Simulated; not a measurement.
# Simulated STM of Pd(100)-(2x1)-Na surface alloy, part 2 of 3

Wanted: filled- and empty-state images of Pd(100)-(2x1)-Na surface alloy.

Plane-wave DFT, r2SCAN, built-in PAW (the session's first sound run).

So far, work function, upper face (eV): step 2 (relaxing the slab) 3.41.

**3. Band densities for the images**

This step: plane-wave DFT, r2SCAN, built-in PAW; Tersoff-Hamann images.

In the Tersoff-Hamann model the current follows the density of the states between the Fermi level and the bias, at the tip's place. That density is a faint tail, so the mesh is dense, empty bands are added and converged tightly, and narrow windows give the spectrum.

The input, input.yaml:

```yaml
crystal:
  lattice:
    - [5.5012907576, 0.0, 0.0]
    - [0.0, 2.7506453788, 0.0]
    - [0.0, 0.0, 23.567]
  atoms:
    - { symbol: Pd, position: [0.25, 0.5, 0.3606738236] }
    - { symbol: Pd, position: [0.75, 0.5, 0.3606738236] }
    - { symbol: Pd, position: [0.0, 0.0, 0.4432044808] }
    - { symbol: Pd, position: [0.5, 0.0, 0.4432044808] }
    - { symbol: Pd, position: [0.2550349973, 0.5, 0.5269510457] }
    - { symbol: Pd, position: [0.7449650027, 0.5, 0.5269510457] }
    - { symbol: Pd, position: [0.0, 0.0, 0.6068858546] }
    - { symbol: Na, position: [0.5, 0.0, 0.6257983104] }
kpoints:
  mp_grid: { grid: [12, 22, 1] }
hamiltonian:
  xc: r2scan
scf:
  occupations: { method: fermi_dirac, width: 0.05 }
  convergence: { dr2_threshold: 1.0e-09 }
  n_extra_bands: 18
efield:
  axis: 3
  dipole_correction: true
  ramp_position: 0.97
  ramp_width: 0.06
output:
  band_densities:
    - { e_range: [-0.2, 0] }
    - { e_range: [-0.7, 0] }
    - { e_range: [-1.5, 0] }
    - { e_range: [0, 0.2] }
    - { e_range: [0, 0.7] }
    - { e_range: [0, 1.5] }
    - { e_range: [-2.0, -1.8] }
    - { e_range: [-1.8, -1.6] }
    - { e_range: [-1.6, -1.4] }
    - { e_range: [-1.4, -1.2] }
    - { e_range: [-1.2, -1.0] }
    - { e_range: [-1.0, -0.8] }
    - { e_range: [-0.8, -0.6] }
    - { e_range: [-0.6, -0.4] }
    - { e_range: [-0.4, -0.2] }
    - { e_range: [0.2, 0.4] }
    - { e_range: [0.4, 0.6] }
    - { e_range: [0.6, 0.8] }
    - { e_range: [0.8, 1.0] }
    - { e_range: [1.0, 1.2] }
    - { e_range: [1.2, 1.4] }
    - { e_range: [1.4, 1.6] }
    - { e_range: [1.6, 1.8] }
    - { e_range: [1.8, 2.0] }
  band_residual_tolerance: 0.0001
  dos: { projected: true, e_range: [-5, 4] }
  write_potential: true
  write_density: true
  volumetric_format: npy
```

Started as:

```console
$ dft run input.yaml --threads 4 --pin off --max-ram 6144MiB --backend cpu --events-out ev --progress --plain --runs-dir out
```

Numbers of over 12 decimals in the logs are rounded to 6 here.

The log of the run:

```text
[...]
Crystal: 8 atoms, lattice volume = 356.618 Å³
Basis set: ecut = 500 eV, 8955 PW (Γ), exchange–correlation on 180×96×720 points (64 copies of the dense FFT grid, shifted against one another)
Bands: 86, of which v1, the nominal top of the filled ones, is band 68 counted from 1 (67 counted from 0)
Symmetry: 4 space group operations
[...]
k-points: 84 of 264
[...]
SCF iter   1: F=—  HF=-50386.543325 eV  |F-HF|=—  |Δ(HF+E_count)|=         —  Δρ=1.27e-2  dr2=8.22e-1  dr2_τ=7.38e-2  ethr=1.77e-3  p=0.109 e·Å  D=5.54e-2 V/Å  ΔV_dip=-1.31 eV  dr2_dipole=6.38e-2  V_vac-E_F(+/−)=3.92/5.23 eV  ⟨swp⟩=7.6  Hψ=32058  notcnv=0  defer=488
[...]
SCF iter  20: F=-50386.596651 eV  HF=-50386.596651 eV  |F-HF|=3.49e-10  |Δ(HF+E_count)|=   1.61e-9  Δρ=1.51e-7  dr2=2.83e-10  dr2_τ=5.80e-12  ethr=1.00e-12  p=0.140 e·Å  D=7.10e-2 V/Å  ΔV_dip=-1.67 eV  dr2_dipole=2.71e-15  V_vac-E_F(+/−)=3.43/5.11 eV  ⟨swp⟩=8.5  Hψ=24416  notcnv=0
SCF 1 converged in 20 iterations: F = -50386.596651 eV  dr2 = 2.83e-10
[...]
SCF converged after 20 iterations
[...]
Free energy (F): -50386.596651 eV
[...]
Internal energy: -50386.474758 eV  (E = F + TS)
E sigma→0 (E₀):  -50386.535705 eV
Entropy (-TS):   -0.121892 eV (-15.237 meV/atom)
Fermi energy:    3.127984 eV
Dipole field:    D = 0.071023 V/Å  (p = 0.139972 e·Å, saw-weighted, corrected)
Work function:   Φ+ = 3.4336 eV   Φ− = 5.1074 eV
[...]
--- Band table (eV; the first three rows and the last of 84) ---
  k-point 0: bands = [... 64 lower, 2.7562, 2.8886, 3.0414, 3.1093, 3.1366, 3.2666, 4.0656, 4.7820, ... 14 higher]
  k-point 1: bands = [... 64 lower, 2.7740, 2.7751, 2.9970, 3.0574, 3.1548, 3.1685, 4.1852, 4.9466, ... 14 higher]
  k-point 2: bands = [... 64 lower, 2.6983, 2.7522, 2.9656, 2.9788, 3.0013, 3.2130, 4.4624, 5.3147, ... 14 higher]
  k-point 83: bands = [... 64 lower, 3.0868, 3.1678, 3.2219, 6.2170, 6.5422, 6.8026, 6.8842, 7.3481, ... 14 higher]
--- Band densities, each state counted as filled ---
  window                                       electrons  max residual (eV)  cut levels
  e_range: [-0.2, 0]                            3.621212             1.6e-6           0
  e_range: [-0.7, 0]                           11.303030             1.6e-6           0
  e_range: [-1.5, 0]                           24.303030             2.1e-6           0
  e_range: [0, 0.2]                             2.068182             3.6e-6           0
  e_range: [0, 0.7]                             3.492424             3.5e-5           0
  e_range: [0, 1.5]                             5.128788             5.0e-5           0
  e_range: [-2, -1.8]                           2.545455             1.8e-6           0
  e_range: [-1.8, -1.6]                         2.818182             1.7e-6           0
  e_range: [-1.6, -1.4]                         3.401515             2.1e-6           0
  e_range: [-1.4, -1.2]                         2.984848             1.7e-6           0
  e_range: [-1.2, -1]                           3.136364             1.4e-6           0
  e_range: [-1, -0.8]                           3.310606             1.6e-6           0
  e_range: [-0.8, -0.6]                         3.674242             1.5e-6           0
  e_range: [-0.6, -0.4]                         3.189394             1.5e-6           0
  e_range: [-0.4, -0.2]                         2.696970             1.0e-6           0
  e_range: [0.2, 0.4]                           0.810606             4.2e-6           0
  e_range: [0.4, 0.6]                           0.424242             2.6e-5           0
  e_range: [0.6, 0.8]                           0.371212             3.5e-5           0
  e_range: [0.8, 1]                             0.484848             4.9e-5           0
  e_range: [1, 1.2]                             0.333333             4.5e-5           0
  e_range: [1.2, 1.4]                           0.439394             4.9e-5           0
  e_range: [1.4, 1.6]                           0.454545             5.0e-5           0
  e_range: [1.6, 1.8]                           0.537879             4.8e-5           0
  e_range: [1.8, 2]                             0.424242             4.8e-5           0
```

Elapsed: 5.7 min, on 4 threads of Arm Neoverse V1, shared host; peak memory 3.9 GiB.

This step gave:

* energy at zero smearing: -50386.5357 eV
* work function, upper face: 3.434 eV
* work function, lower face: 5.107 eV
* dipole along the normal: 0.1400 e·Å
* decay constant at -0.2 V: 0.9769 Å⁻¹
* decay constant at -0.7 V: 1.034 Å⁻¹
* decay constant at -1.5 V: 1.057 Å⁻¹
* decay constant at +0.2 V: 0.9487 Å⁻¹
* decay constant at +0.7 V: 0.9364 Å⁻¹
* decay constant at +1.5 V: 0.8092 Å⁻¹
* step between the vacuum levels: -1.674 eV

Tip height over the top atom over a1 and a2. Constant current at the density 3.908e-05 e/Å^3, sample bias +0.2 V.

Values in Å, 12 rows by 16 columns, each cell a mean:
```
3.495 3.496 3.498 3.501 3.503 3.505 3.506 3.506 3.507 3.506 3.505 3.504 3.502 3.499 3.496 3.495
3.494 3.495 3.497 3.500 3.503 3.504 3.506 3.506 3.506 3.506 3.505 3.503 3.501 3.498 3.495 3.494
3.492 3.493 3.496 3.499 3.502 3.504 3.505 3.506 3.506 3.506 3.504 3.503 3.500 3.497 3.494 3.493
3.491 3.492 3.495 3.498 3.501 3.503 3.505 3.506 3.506 3.505 3.504 3.502 3.499 3.496 3.493 3.491
3.489 3.490 3.493 3.497 3.500 3.503 3.505 3.506 3.506 3.505 3.503 3.501 3.498 3.495 3.491 3.490
3.489 3.490 3.493 3.497 3.500 3.503 3.505 3.505 3.506 3.505 3.503 3.501 3.498 3.494 3.491 3.489
3.489 3.490 3.493 3.497 3.500 3.503 3.505 3.505 3.506 3.505 3.503 3.501 3.498 3.494 3.491 3.489
3.490 3.491 3.494 3.497 3.501 3.503 3.505 3.506 3.506 3.505 3.504 3.502 3.498 3.495 3.492 3.490
3.492 3.492 3.495 3.499 3.501 3.504 3.505 3.506 3.506 3.506 3.504 3.502 3.500 3.496 3.493 3.492
3.493 3.494 3.497 3.500 3.502 3.504 3.506 3.506 3.506 3.506 3.505 3.503 3.501 3.498 3.495 3.493
3.494 3.495 3.498 3.501 3.503 3.505 3.506 3.506 3.507 3.506 3.505 3.504 3.502 3.499 3.496 3.494
3.495 3.496 3.498 3.501 3.504 3.505 3.506 3.507 3.507 3.506 3.505 3.504 3.502 3.499 3.497 3.495
```
Columns: a1 from 0 to 0.978; rows upwards: a2 from 0 to 0.958.

Tip height over the top atom over a1 and a2. Constant current at the density 6.187e-04 e/Å^3, sample bias +1.5 V.

Ten even steps from '0' (3.43 Å) to '9' (3.56 Å):
```
00123457899999876532100
00123457899999876532100
00123457899999876532100
00123457899999876532100
00123457899999876532100
00113456899999876532100
00013456899999876432100
00012456899999876432100
00012456899999876432100
00012456899999876432100
00012456899999876432100
00012456899999876432100
00012456899999876432100
00012456899999876432100
00012456899999876432100
00012456899999876432100
00013456899999876432100
00113456899999876532100
00123457899999876532100
00123457899999876532100
00123457899999876532100
00123457899999876532100
00123457899999876532100
00123457899999876532110
```
Columns: a1 from 0 to 0.978; rows upwards: a2 from 0 to 0.958.

Tip height over the top atom over a1 and a2. Constant current at the density 1.091e-04 e/Å^3, sample bias -0.7 V.

Ten even steps from '0' (3.43 Å) to '9' (3.56 Å):
```
99987654210001234678999
99987654210001234678999
99987654210001234678999
99987654210001234678899
99987653210001234678899
99887653210001134567899
99887653210000134567889
98877643210000134567889
88877643210000124567888
88876643210000124567888
88876543210000124567888
88876543210000124567888
88876543210000124567888
88876643210000124567888
88877643210000124567888
98877643210000134567889
99887653210000134567889
99887653210001134567899
99987653210001234678899
99987654210001234678899
99987654210001234678999
99987654210001234678999
99987654210001234678999
99987654210001235678999
```
Columns: a1 from 0 to 0.978; rows upwards: a2 from 0 to 0.958.

Tip height over the top atom over a1 and a2. Constant current at the density 1.726e-04 e/Å^3, sample bias -1.5 V.

Ten even steps from '0' (3.44 Å) to '9' (3.55 Å):
```
99987654210001234678999
99987654210001234678999
99987654210001234678999
99987654210001234678899
99987654210000234578899
99987653210000134577899
99887653210000134567899
99887653210000134567889
99887643210000134567889
98877643210000124567889
88877643210000124567888
88877643210000124567888
88877643210000124567888
98877643210000124567889
99887643210000134567889
99887653210000134567889
99887653210000134567899
99987653210000134577899
99987654210000234578899
99987654210001234678899
99987654210001234678999
99987654210001234678999
99987654210001234678999
99987654210001234678999
```
Columns: a1 from 0 to 0.978; rows upwards: a2 from 0 to 0.958.

Density over a1 and a2. Constant height 3.5 Å over the top atom, sample bias +0.7 V.

Values in units of 1e-4 e/Å³, 12 rows by 16 columns, each cell a mean:
```
1.5 1.5 1.5 1.5 1.5 1.5 1.5 1.5 1.5 1.5 1.5 1.5 1.5 1.5 1.5 1.5
1.5 1.5 1.5 1.5 1.5 1.5 1.5 1.5 1.5 1.5 1.5 1.5 1.5 1.5 1.5 1.5
1.5 1.5 1.5 1.5 1.5 1.5 1.5 1.5 1.5 1.5 1.5 1.5 1.5 1.5 1.5 1.5
1.5 1.5 1.5 1.5 1.5 1.5 1.5 1.5 1.5 1.5 1.5 1.5 1.5 1.5 1.5 1.5
1.5 1.5 1.5 1.5 1.5 1.5 1.5 1.5 1.5 1.5 1.5 1.5 1.5 1.5 1.5 1.5
1.5 1.5 1.5 1.5 1.5 1.5 1.5 1.5 1.5 1.5 1.5 1.5 1.5 1.5 1.5 1.5
1.5 1.5 1.5 1.5 1.5 1.5 1.5 1.5 1.5 1.5 1.5 1.5 1.5 1.5 1.5 1.5
1.5 1.5 1.5 1.5 1.5 1.5 1.5 1.5 1.5 1.5 1.5 1.5 1.5 1.5 1.5 1.5
1.5 1.5 1.5 1.5 1.5 1.5 1.5 1.5 1.5 1.5 1.5 1.5 1.5 1.5 1.5 1.5
1.5 1.5 1.5 1.5 1.5 1.5 1.5 1.5 1.5 1.5 1.5 1.5 1.5 1.5 1.5 1.5
1.5 1.5 1.5 1.5 1.5 1.5 1.5 1.5 1.5 1.5 1.5 1.5 1.5 1.5 1.5 1.5
1.5 1.5 1.5 1.5 1.5 1.5 1.5 1.5 1.5 1.5 1.5 1.5 1.5 1.5 1.5 1.5
```
Columns: a1 from 0 to 0.978; rows upwards: a2 from 0 to 0.958.

Local density of states 4 A over the top atom against energy, zero at the Fermi level; values in e/(Å³ eV):

| energy (eV) | mean over the cell | over Na (atom 8) | over Pd (atom 7) |
| --- | --- | --- | --- |
| -1.90 | 4.7e-6 | 4.2e-6 | 4.7e-6 |
| -1.70 | 5.4e-6 | 4.8e-6 | 5.8e-6 |
| -1.50 | 7.4e-6 | 8.1e-6 | 6.8e-6 |
| -1.30 | 1.1e-5 | 1.2e-5 | 1.0e-5 |
| -1.10 | 2.8e-5 | 2.9e-5 | 2.7e-5 |
| -0.90 | 4.7e-5 | 4.5e-5 | 4.9e-5 |
| -0.70 | 5.4e-5 | 4.2e-5 | 6.6e-5 |
| -0.50 | 5.0e-5 | 4.7e-5 | 5.3e-5 |
| -0.30 | 3.4e-5 | 3.0e-5 | 3.8e-5 |
| -0.10 | 7.4e-5 | 6.7e-5 | 8.2e-5 |
| 0.10 | 7.6e-5 | 7.8e-5 | 7.5e-5 |
| 0.30 | 9.7e-5 | 9.8e-5 | 9.5e-5 |
| 0.50 | 8.7e-5 | 8.1e-5 | 9.4e-5 |
| 0.70 | 6.8e-5 | 7.2e-5 | 6.4e-5 |
| 0.90 | 2.1e-4 | 2.2e-4 | 2.0e-4 |
| 1.10 | 2.6e-4 | 3.0e-4 | 2.2e-4 |
| 1.30 | 3.7e-4 | 4.3e-4 | 3.2e-4 |
| 1.50 | 5.4e-4 | 5.7e-4 | 5.0e-4 |
| 1.70 | 3.9e-4 | 4.4e-4 | 3.4e-4 |
| 1.90 | 5.2e-4 | 6.1e-4 | 4.4e-4 |

States from -0.7 to 0 eV. Planar mean of the window's density against height over the top atom:

| height over the top atom (Å) | planar mean of the window's density (e/Å³) |
| --- | --- |
| 1.50 | 0.00487 |
| 1.75 | 0.00316 |
| 2.00 | 0.00202 |
| 2.25 | 0.00127 |
| 2.50 | 7.9e-4 |
| 2.75 | 4.9e-4 |
| 3.00 | 3.0e-4 |
| 3.25 | 1.8e-4 |
| 3.50 | 1.1e-4 |
| 3.75 | 6.5e-5 |
| 4.00 | 3.9e-5 |
| 4.25 | 2.3e-5 |
| 4.50 | 1.4e-5 |
| 4.75 | 8.1e-6 |
| 5.00 | 4.8e-6 |
| 5.25 | 2.8e-6 |
| 5.50 | 1.7e-6 |
| 5.75 | 9.9e-7 |
| 6.00 | 5.8e-7 |
| 6.25 | 3.5e-7 |
| 6.50 | 2.0e-7 |
| 6.75 | 1.2e-7 |
| 7.00 | 7.2e-8 |

Projected DOS per atom over height of the atomic layer and energy from the Fermi level. Layers: Pd2 Pd2 Pd2 NaPd from below.

Values in states/eV, 22 rows by 4 columns, each cell a mean:
```
0.01 0.02 0.01 0.06
0.01 0.02 0.02 0.07
0.02 0.02 0.03 0.09
0.02 0.03 0.04 0.11
0.03 0.03 0.04 0.12
0.03 0.04 0.05 0.13
0.04 0.05 0.06 0.14
0.05 0.07 0.07 0.14
0.29 0.17 0.18 0.15
1.47 1.62 1.39 0.58
2.08 2.21 1.72 1.04
2.80 2.16 2.04 1.51
2.53 1.36 1.99 1.31
2.54 1.50 1.68 1.80
2.48 1.41 1.60 1.54
2.36 2.46 2.31 1.34
1.65 1.37 2.15 0.82
1.72 1.61 2.17 1.34
1.59 1.60 1.97 0.81
1.27 2.11 1.58 0.43
1.05 3.05 2.11 0.33
0.38 1.47 1.20 0.22
```
Columns: height of the atomic layer (Å) from 8.5 to 14.5; rows upwards: energy from the Fermi level (eV) from -4.97 to 3.92.

Band density in the ca plane at fractional y = 0.000, with atoms of Pd and Na within 0.2 Å of it.

Ten steps, logarithmic in the rise over the least value, from '0' (0.00 Å⁻³) to '9' (0.40 Å⁻³), each cell a mean:
```
00000000369996200014787753210000000000000000
00000000268775200002555643100000000000000000
00011110134343100000223332100000000000000000
00011011001111001000011221100000000000000000
00011010123332000000000111000000000000000000
00011000257775200000000000000000000000000000
00000001369996200000000100000000000000000000
00000001369986200000000100000000000000000000
00000000368886200000000000000000000000000000
00011000145554100000000000000000000000000000
00011011012121011000001111000000000000000000
00011111012221000000112322100000000000000000
00000000146564100001344542100000000000000000
00000000369896200013676753110000000000000000
00000000259985200014788753210000000000000000
```
Columns run along c (16.0 Å, from fractional 0.28 to 0.96 of the cell), rows up along a (5.5 Å). Atoms in or near the plane, at fractional coordinates: Pd at (0.44, 0.00), Pd at (0.44, 0.50), Pd at (0.61, 0.00), Na at (0.63, 0.50).

Band density in the ca plane at fractional y = 0.000, with atoms of Pd and Na within 0.2 Å of it.

Values in units of 1e-1 Å⁻³, 8 rows by 16 columns, each cell a mean:
```
0.0 0.1 0.1 3.2 5.5 0.2 0.1 3.2 3.2 0.4 0.0 0.0 0.0 0.0 0.0 0.0
0.0 0.1 0.1 0.3 0.5 0.1 0.1 0.2 0.5 0.2 0.0 0.0 0.0 0.0 0.0 0.0
0.0 0.1 0.1 0.6 1.0 0.1 0.1 0.1 0.1 0.1 0.0 0.0 0.0 0.0 0.0 0.0
0.0 0.1 0.1 3.4 5.8 0.2 0.0 0.0 0.1 0.0 0.0 0.0 0.0 0.0 0.0 0.0
0.0 0.1 0.1 2.6 4.4 0.2 0.1 0.0 0.1 0.0 0.0 0.0 0.0 0.0 0.0 0.0
0.1 0.2 0.1 0.3 0.4 0.1 0.1 0.1 0.1 0.1 0.0 0.0 0.0 0.0 0.0 0.0
0.0 0.1 0.1 0.7 1.2 0.1 0.1 0.5 0.9 0.2 0.0 0.0 0.0 0.0 0.0 0.0
0.0 0.1 0.1 4.2 7.2 0.3 0.1 4.5 4.3 0.4 0.0 0.0 0.0 0.0 0.0 0.0
```
Columns run along c (16.0 Å, from fractional 0.28 to 0.96 of the cell), rows up along a (5.5 Å). Atoms in or near the plane, at fractional coordinates: Pd at (0.44, 0.00), Pd at (0.44, 0.50), Pd at (0.61, 0.00), Na at (0.63, 0.50).

Band density in the ca plane at fractional y = 0.000, with atoms of Pd and Na within 0.2 Å of it.

Values in Å⁻³, 8 rows by 16 columns, each cell a mean:
```
0.0 0.0 0.0 0.5 0.9 0.1 0.0 0.8 0.9 0.1 0.0 0.0 0.0 0.0 0.0 0.0
0.0 0.0 0.0 0.1 0.1 0.0 0.0 0.1 0.1 0.0 0.0 0.0 0.0 0.0 0.0 0.0
0.0 0.0 0.0 0.1 0.2 0.0 0.0 0.0 0.0 0.0 0.0 0.0 0.0 0.0 0.0 0.0
0.0 0.0 0.0 0.7 1.1 0.1 0.0 0.0 0.0 0.0 0.0 0.0 0.0 0.0 0.0 0.0
0.0 0.0 0.0 0.5 0.8 0.1 0.0 0.0 0.0 0.0 0.0 0.0 0.0 0.0 0.0 0.0
0.0 0.0 0.0 0.1 0.1 0.0 0.0 0.0 0.0 0.0 0.0 0.0 0.0 0.0 0.0 0.0
0.0 0.0 0.0 0.1 0.2 0.0 0.0 0.2 0.3 0.0 0.0 0.0 0.0 0.0 0.0 0.0
0.0 0.0 0.0 0.8 1.2 0.1 0.0 1.2 1.2 0.1 0.0 0.0 0.0 0.0 0.0 0.0
```
Columns run along c (16.0 Å, from fractional 0.28 to 0.96 of the cell), rows up along a (5.5 Å). Atoms in or near the plane, at fractional coordinates: Pd at (0.44, 0.00), Pd at (0.44, 0.50), Pd at (0.61, 0.00), Na at (0.63, 0.50).

By hand: a state at energy E under a flat barrier decays with κ = 0.512 √(barrier in eV) Å⁻¹. For the window at +0.2 V the mean barrier is 3.43 − (+0.10) = 3.33 eV, so κ = 0.94 Å⁻¹ for states at the zone centre; the fit gives 0.95 Å⁻¹. The two agree.

Over the biases and setpoints the corrugation runs from 0.0085 to 0.14 Å.

(Part 2 of 3 ends here.)

[Logs are printed without paths, hosts, clocks, repeated set-up lines and the standing remarks that a program may print on its own settings, such as how far it seeks lower states.]

[Hosts, paths, dates, database ids (printed as entryN), source tags and the programs' standing remarks are cut or masked in the printed files.]
